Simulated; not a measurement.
# C_i (4-fold void) (+1) in a 54-atom cell of SiC (F-43m), part 2 of 2

One charge state (+1) of a self-interstitial in SiC (F-43m), run in a cell of 54 host atoms with 1 C put in.

Plane-wave PAW DFT, r2SCAN; relaxation and single points of a defect supercell at fixed charge in a uniform background.

So far. Step 2 (Geometry, r2SCAN): Among the atoms that came to bonding distance: C4–C55 1.60 Å (from 2.18); C34–C55 1.55 Å (from 2.18).

**3. Single point on the relaxed structure**

Level of this step: plane-wave PAW DFT, r2SCAN; single point of a charged defect supercell on the structure relaxed with r2SCAN; PAW set soft_1.

This run also reports how far each state near the gap is spread, and the spin density at the nuclei.

qp1_M1.point/input.yaml reads:

```yaml
crystal:
  checkpoint: "../qp1_M1.relax.run"
  host: checkpoint
total_charge: 1
basis:
  ecutwfc: 500
  xc_grid: 2
hamiltonian:
  xc: r2scan
  pseudopotentials: { kind: paw, paw: { folder: soft_1 } }
kpoints:
  mp_grid: { grid: [2, 2, 2], shift: [0.5, 0.5, 0.5] }
magnetization:
  spin_polarized: true
  initial_magnetization: 1
  spin_locking: { lock_magnetization: hard }
scf:
  occupations: { method: fixed }
  max_iter: 100
output:
  forces: true
  eigenvalues: true
  charged_corrections:
    epsilon: 7.06
    static_epsilon: 10.43
    defect_position: [0.25, 0.916667, 0.25]
  eigenstates: { localisation: true }
  populations: true
  efg: {}
  band_densities: [{ bands: [v1, v1] }, { bands: [c1, c1] }]
  write_density: true
  write_potential: true
  volumetric_format: npy
checkpoint:
  read: "../qp1_M1.relax.run"
  write: "../qp1_M1.point.run"
  compress: false
  write_wavefunctions: false
  write_every: 100000
```

On the command line:

```bash
dft run input.yaml --threads 4 --pin off --max-ram 7536MiB --backend cpu --events-out ev --progress --plain --runs-dir out
```

Numbers of over 12 decimals in the logs are rounded to 6 here.

The program printed:

```text
[...]
crystal.checkpoint: the structure is that of <dir>, a `relax` run, at its step 14: its result, under r2scan at a charge of 1 e; 55 atoms read, 0 with a starting moment; crystal.structure_sha256 for this input is
[...]
Crystal: 55 atoms, lattice volume = 558.142 Å³
Basis set: ecut = 500 eV, 14163 PW (Γ), exchange–correlation on 144×144×144 points (8 copies of the dense FFT grid, shifted against one another)
Bands: 165, of which v1, the nominal top of the filled ones, is band 110 counted from 1 (109 counted from 0)
Symmetry: 1 space group operations
[...]
k-points: 4 of 8 (time reversal used)
[...]
Stability of the state it starts from, as read at its close in the collinear treatment: not read, because the mixer in use, unlike msr1, does not test its closes by its own steps (another_mixer); its run was given moments
Starting moments: Σ|m| = 1 μB on 55 of 55 sites; this step starts from the density that it was given
[...]
SCF iter   1: F=—  HF=-24320.422285 eV  |F-HF|=—  |Δ(HF+E_count)|=         —  Δρ=8.00e-7 (↑8.00e-7 ↓7.95e-7)  dr2=1.05e-8  dr2_τ=5.20e-11  dr2_m=3.26e-11  M=1.000 μB ∫|m|=1.178 μB  β_m=1.20  ethr=1.52e-11  ⟨swp⟩=3.5  Hψ=3081  notcnv=0
[...]
SCF iter   2: F=-24320.422285 eV  HF=-24320.422285 eV  |F-HF|=4.17e-9  |Δ(HF+E_count)|=   3.12e-9  Δρ=6.17e-7 (↑6.17e-7 ↓6.17e-7)  dr2=6.29e-9  dr2_τ=2.97e-11  dr2_m=3.50e-12  M=1.000 μB ∫|m|=1.178 μB  ethr=4.79e-12  ⟨swp⟩=7.0  Hψ=6256  notcnv=0
SCF 1 converged in 2 iterations: F = -24320.422285 eV  dr2 = 6.29e-9
[...]
this state was not tested for a lower state beside it, because the mixer in use, unlike msr1, does not test its closes by its own steps (another_mixer; see scf.mixing.algorithm and scf.lower_state_search)
SCF converged after 2 iterations
Magnetization: 1.0000 μB (110.0000 up, 109.0000 down)
Absolute magnetization: 1.1807 μB (∫|ρ↑−ρ↓|, with the PAW one-centre terms)
[...]
Per-site moments (μB) at R_I (Å): [(-0.000198929, 0.775743), (-0.00153878, 0.770172), (0.00343422, 0.770172), [... 52 left out ...]
Free energy (F): -24320.422285 eV
[...]
Internal energy: -24320.422285 eV  (E = F + TS)
E sigma→0 (E₀):  -24320.422285 eV
Fermi energy:    10.169118 (↑ 10.169118, ↓ 9.798621) eV
[...]
--- Forces (eV/Å), atoms counted from 1 ---
  atom   1  Si     0.00574625     0.00345380     0.00340899
  atom   2  C      0.00080364    -0.00088642    -0.00171746
  atom   3  Si    -0.00648705    -0.00346683     0.00024673
  atom   4  C     -0.00008141     0.00464689     0.00083513
  [... 11 atoms left out ...]
  atom  16  C     -0.00422718    -0.00118362     0.00034474
  [... 2 atoms left out ...]
  atom  19  Si     0.01073231    -0.01033736     0.00009183
  [... 1 atom left out ...]
  atom  21  Si     0.00862404     0.00040460     0.01868743
  [... 10 atoms left out ...]
  atom  32  C      0.00053784    -0.00456657    -0.00291816
  atom  33  Si    -0.00360846     0.00625011    -0.01537057
  atom  34  C      0.00207696    -0.00290777    -0.00769639
  [... 20 atoms left out ...]
  atom  55  C      0.00839131    -0.00539807    -0.01401638
  max |Σ_I F_I| component: 4.36e-3 eV/Å
--- PAW observables at the nuclei: V_zz in 10²¹ V/m², potentials from the cell's mean, atoms counted from 1 ---
  [... 2 lines on atoms farther from the defect left out ...]
  atom   2  C  V_zz =    +0.217709   η = 0.8705   by run symmetry: allowed
            electrostatic potential = -418.812146 V   contact ρ = 865.415222 e/Å³   contact ρ_s (e/Å³): all electrons -0.011704, valence -0.012851
  atom   3  Si V_zz =    +3.819724   η = 0.3718   by run symmetry: allowed
[...]
atom   4  C  V_zz =    -2.475375   η = 0.9654   by run symmetry: allowed
[...]
atom  16  C  V_zz =    +0.234141   η = 0.8764   by run symmetry: allowed
[...]
atom  19  Si V_zz =    +1.497236   η = 0.3202   by run symmetry: allowed
[...]
atom  21  Si V_zz =   +10.348957   η = 0.8622   by run symmetry: allowed
[...]
atom  32  C  V_zz =    +0.272969   η = 0.7219   by run symmetry: allowed
[...]
atom  33  Si V_zz =    +3.858124   η = 0.3017   by run symmetry: allowed
[...]
atom  34  C  V_zz =    -2.333724   η = 0.8388   by run symmetry: allowed
[...]
atom  55  C  V_zz =    +3.751954   η = 0.5991   by run symmetry: allowed
[...]
--- Charged-cell corrections in eV (Makov–Payne, q = +1.000 e, ε = 7.060 of the electrons, 10.430 with the ions) ---
[...]
E_corr1          = +0.357746  (monopole, q²α_M/2εL)
  F Makov-Payne    = n/a  (the rows are of the electrons' constant alone; dft place-levels tells what screens the charge)
[...]
--- Band table (eV; the first three rows and the last of 8) ---
[...]
[... further k-points left out ...]
--- Löwdin populations: 55 sites ---
  site symbol       q [e]    m [muB]
     0     Si      2.9320    -0.0004
     1      C      4.9650    -0.0020
     2     Si      2.8660    -0.0022
     3      C      4.6958     0.0722
  [... 11 atoms left out ...]
    15      C      4.9513     0.0538
  [... 2 atoms left out ...]
    18     Si      2.9029     0.0015
  [... 1 atom left out ...]
    20     Si      2.7650     0.0056
  [... 10 atoms left out ...]
    31      C      4.9654    -0.0022
    32     Si      2.8593     0.0011
    33      C      4.6645     0.1348
  [... 20 atoms left out ...]
    54      C      4.4291     0.4457
  spilling = 0.010486 (of n_electrons = 219.000000)
--- Band densities, each state counted as filled ---
  window                                       electrons  max residual (eV)  cut levels
  bands: [v1, v1]                    1.000000 + 1.000000             1.4e-5           0
  bands: [c1, c1]                    1.000000 + 1.000000             3.0e-5           0
```

Elapsed: 63 s, on 4 threads of Arm Neoverse V1, shared host; peak memory 2.7 GiB.

From eigenstates.tsv, first k-point; energies on the run's zero. The participation number counts the atoms that a state is spread over, of 55; bands count from 0.

```tsv
spin	band	energy (eV)	occupation	participation	largest share on	share
down	103	8.702	1.00	36.4	C14	0.07
down	104	8.822	1.00	39.7	C26	0.05
down	105	8.849	1.00	37.4	C48	0.05
down	106	9.284	1.00	30.1	C55	0.09
down	107	9.385	1.00	34.1	C24	0.05
down	108	9.580	1.00	17.8	C55	0.18
down	109	10.830	0.00	9.6	C55	0.26
down	110	11.994	0.00	26.1	Si21	0.14
down	111	12.282	0.00	38.4	Si51	0.07
down	112	12.566	0.00	49.0	Si9	0.03
down	113	12.831	0.00	44.0	Si5	0.04
up	104	8.792	1.00	38.5	C26	0.06
up	105	8.831	1.00	37.5	C48	0.05
up	106	9.182	1.00	23.8	C55	0.14
up	107	9.370	1.00	33.9	C54	0.05
up	108	9.478	1.00	31.1	C55	0.10
up	109	9.934	1.00	10.8	C55	0.23
up	110	11.940	0.00	24.4	Si21	0.15
up	111	12.227	0.00	35.8	Si51	0.07
up	112	12.544	0.00	49.4	Si9	0.03
up	113	12.765	0.00	43.6	Si5	0.04
up	114	12.885	0.00	42.1	Si21	0.06
```

Under r2SCAN at the first k-point of a 2×2×2 shifted mesh, the highest filled state is spin up, spread over 11 of 55 atoms, and the lowest empty one, 0.90 eV above it, is spin down, spread over 10 of 55 atoms.

Valence electrons by atom (Löwdin), nearest atoms first, with the excess over far atoms of the same element, which can also hold differences between inequivalent host sites (the log counts sites from 0):

```tsv
atom	distance from the centre (Å)	electrons	excess
C55	0.92	4.429	-0.534
Si3	1.86	2.866	-0.065
Si33	1.87	2.859	-0.072
Si19	1.87	2.903	-0.029
C4	2.11	4.696	-0.267
Si21	2.14	2.765	-0.166
C34	2.14	4.665	-0.298
C2	2.18	4.965	0.002
```

The largest moments in the atoms' spheres: C55 0.23, C34 0.06, C16 0.04, C4 0.03, C20 0.02, C28 0.02 μB.

Isotropic hyperfine couplings from the contact spin densities (Fermi contact term with core polarisation, no dipolar part), the largest:

```tsv
atom	isotope	distance from the centre (Å)	contact spin density (e/Å³)	A (MHz)
C55	13C	0.92	0.988	164.6
Si21	29Si	2.14	0.395	-52.0
Si51	29Si	3.56	0.279	-36.7
C16	13C	2.33	0.209	34.9
Si9	29Si	3.57	0.179	-23.6
Si15	29Si	3.71	0.177	-23.3
C28	13C	3.76	0.130	21.7
C40	13C	3.75	0.0937	15.6
Si33	29Si	1.87	0.110	-14.5
Si3	29Si	1.86	0.103	-13.5
```

Spin density in the ac plane at fractional y = 0.917, through the centre, with atoms of C within 0.45 Å of it.

Values in e/Å³, 13 rows by 16 columns, each cell a mean:
```
 0.00  0.00  0.00  0.00  0.00  0.00  0.00  0.00  0.00  0.00  0.00  0.00  0.00  0.00  0.00  0.00
 0.00  0.00  0.00  0.00  0.00  0.00  0.00  0.00  0.00  0.00  0.00  0.00  0.00  0.00  0.00  0.00
 0.00  0.00  0.00  0.00  0.00  0.00  0.00  0.00  0.00  0.00  0.00  0.00  0.00  0.00  0.00  0.00
 0.00  0.00  0.00  0.00  0.00  0.00  0.00  0.00  0.00  0.00  0.00  0.00  0.00  0.00  0.00  0.00
 0.00  0.00  0.00  0.00  0.00  0.00  0.00  0.00  0.00  0.00  0.00  0.00  0.00  0.00  0.00  0.00
 0.00  0.00  0.00  0.00  0.00  0.00  0.00  0.00  0.00  0.00  0.00  0.00  0.00  0.00  0.00  0.00
 0.00  0.00  0.02  0.01  0.00  0.00  0.00  0.00  0.00  0.00  0.00  0.00  0.00  0.00  0.00  0.00
 0.00  0.00  0.11  0.14  0.02  0.00  0.00  0.00  0.00  0.00  0.00  0.00  0.00  0.00  0.00  0.00
 0.00  0.00  0.05  0.14  0.21  0.12  0.00 -0.01  0.00  0.00  0.00  0.00  0.00  0.00  0.00  0.00
 0.00  0.00  0.00  0.00  0.03  0.06  0.02  0.00  0.00  0.00  0.00  0.00  0.00  0.00  0.00  0.00
 0.00  0.00  0.00  0.00  0.00  0.00  0.00  0.00  0.00  0.00  0.00  0.00  0.00  0.00  0.00  0.00
 0.00  0.00  0.00  0.00  0.00  0.00  0.00  0.00  0.00  0.00  0.00  0.00  0.00  0.00  0.00  0.00
 0.00  0.00  0.00  0.00  0.00  0.00  0.00  0.00  0.00  0.00  0.00  0.00  0.00  0.00  0.00  0.00
```
Columns run along a (9.2 Å), rows up along c (9.2 Å). Atoms in or near the plane, at fractional coordinates: C at (0.25, 0.36).

Valence density in the ac plane at fractional y = 0.917, through the centre, with atoms of C within 0.45 Å of it. It is the smooth field of the valence electrons, not physical close to the nuclei.

Ten steps, logarithmic in the rise over the least value, from '0' (0.1 e/Å³) to '9' (1.7 e/Å³), each cell a mean:
```
66654223566653124566643234
45554211345543102455543113
34444211234443211234443212
34444333333443333333443333
54444445554444445544444455
66544456665544456665444556
76654456776543456776543456
67654335677653345676543346
66654223566653224566642234
45554101345543112455542112
34554200134443211244443111
34555432123333333334443333
44567664433333445544444455
65678887654433456665444556
66678999876543456776544466
66668999986543345676643356
66666899986543224566643235
55555678875543212455543113
34544456654433211234443212
34444344443333333333443333
54444445544333344544444445
66544456665433456665444456
76654456676543356776543456
77654335677653245677643346
```
Columns run along a (9.2 Å), rows up along c (9.2 Å). Atoms in or near the plane, at fractional coordinates: C at (0.25, 0.36).

Electrostatic potential energy in the ac plane at fractional y = 0.917, through the centre, with atoms of C within 0.45 Å of it. With pseudopotentials it is smooth inside the atoms' cores, unlike the true potential.

Ten even steps from '0' (-22 eV) to '9' (13 eV), each cell a mean:
```
53468999753579998632589998
87788999987789999877789999
99999999999999999999999999
99999999999999999999999988
78999988789999987889999977
25899986447999985458999863
00589986202799984114899972
00279997400589986201689985
53478998743579998633689998
87788999987789999877789999
99999999999999999999999999
99999999999999999999999999
88998899999999988889999987
36886347888999986457999874
01574002677899985104799861
00266000366789986201589973
31268610377678998633589987
76678987788888999877789998
99899999999999999999999999
99999999999999999999999999
89999998789999988889999987
46899986447999986568999974
01589986102799985214899973
00279997400489997301589985
```
Columns run along a (9.2 Å; values clipped at the 3rd and 97th percentile), rows up along c (9.2 Å). Atoms in or near the plane, at fractional coordinates: C at (0.25, 0.36).

**4. Outcome**

```json
{
  "charge": "+1",
  "total moment": "1.00 μB, locked in the input",
  "energy gained in the first finished relaxation of this state as set up": "4.58 eV, from the start as set up",
  "largest displacement from the places given at the start": "0.92 Å",
  "neighbours of C55": "C 1.55, C 1.60, Si 1.75, Si 2.02, Si 2.09, C 2.43 Å",
  "highest filled state at the first k-point": "spin up, spread over 11 of 55 atoms",
  "lowest empty state at the first k-point": "0.90 eV above it, spin down, spread over 10 of 55 atoms",
  "largest contact hyperfine coupling": "165 MHz (13C, C55)"
}
```

**Reading.** At charge +1 the cell relaxes by 4.58 eV from its start (a figure that depends in part on that start) in its first finished relaxation; after the last one (r2SCAN) atoms stand up to 0.92 Å from the places given at the start; at the first k-point the highest filled state is spread over 11 of 55 atoms and the lowest empty one lies 0.90 eV above it. The energy fell by 4.580 eV from the randomly displaced start; against the sites as typed, C55 ends farthest off, by 0.92 Å, once the mean shift is taken out. C55 ends 0.92 Å from where it was put, so the defect's name tells the start alone. Keep in mind: r2SCAN makes the gap too small and tends to spread out bound carriers.

[Logs are printed without paths, hosts, clocks, repeated set-up lines and the standing remarks that a program may print on its own settings, such as how far it seeks lower states.]

[Hosts, paths, dates, database ids (printed as entryN), source tags and the programs' standing remarks are cut or masked in the printed files.]

[A defect's name tells the site on which it was built; relaxed atoms can leave that site.]

[For some hosts the program warned that the k-mesh of the response run may be too coarse for force constants and the static dielectric constant; such warnings are not shown here.]
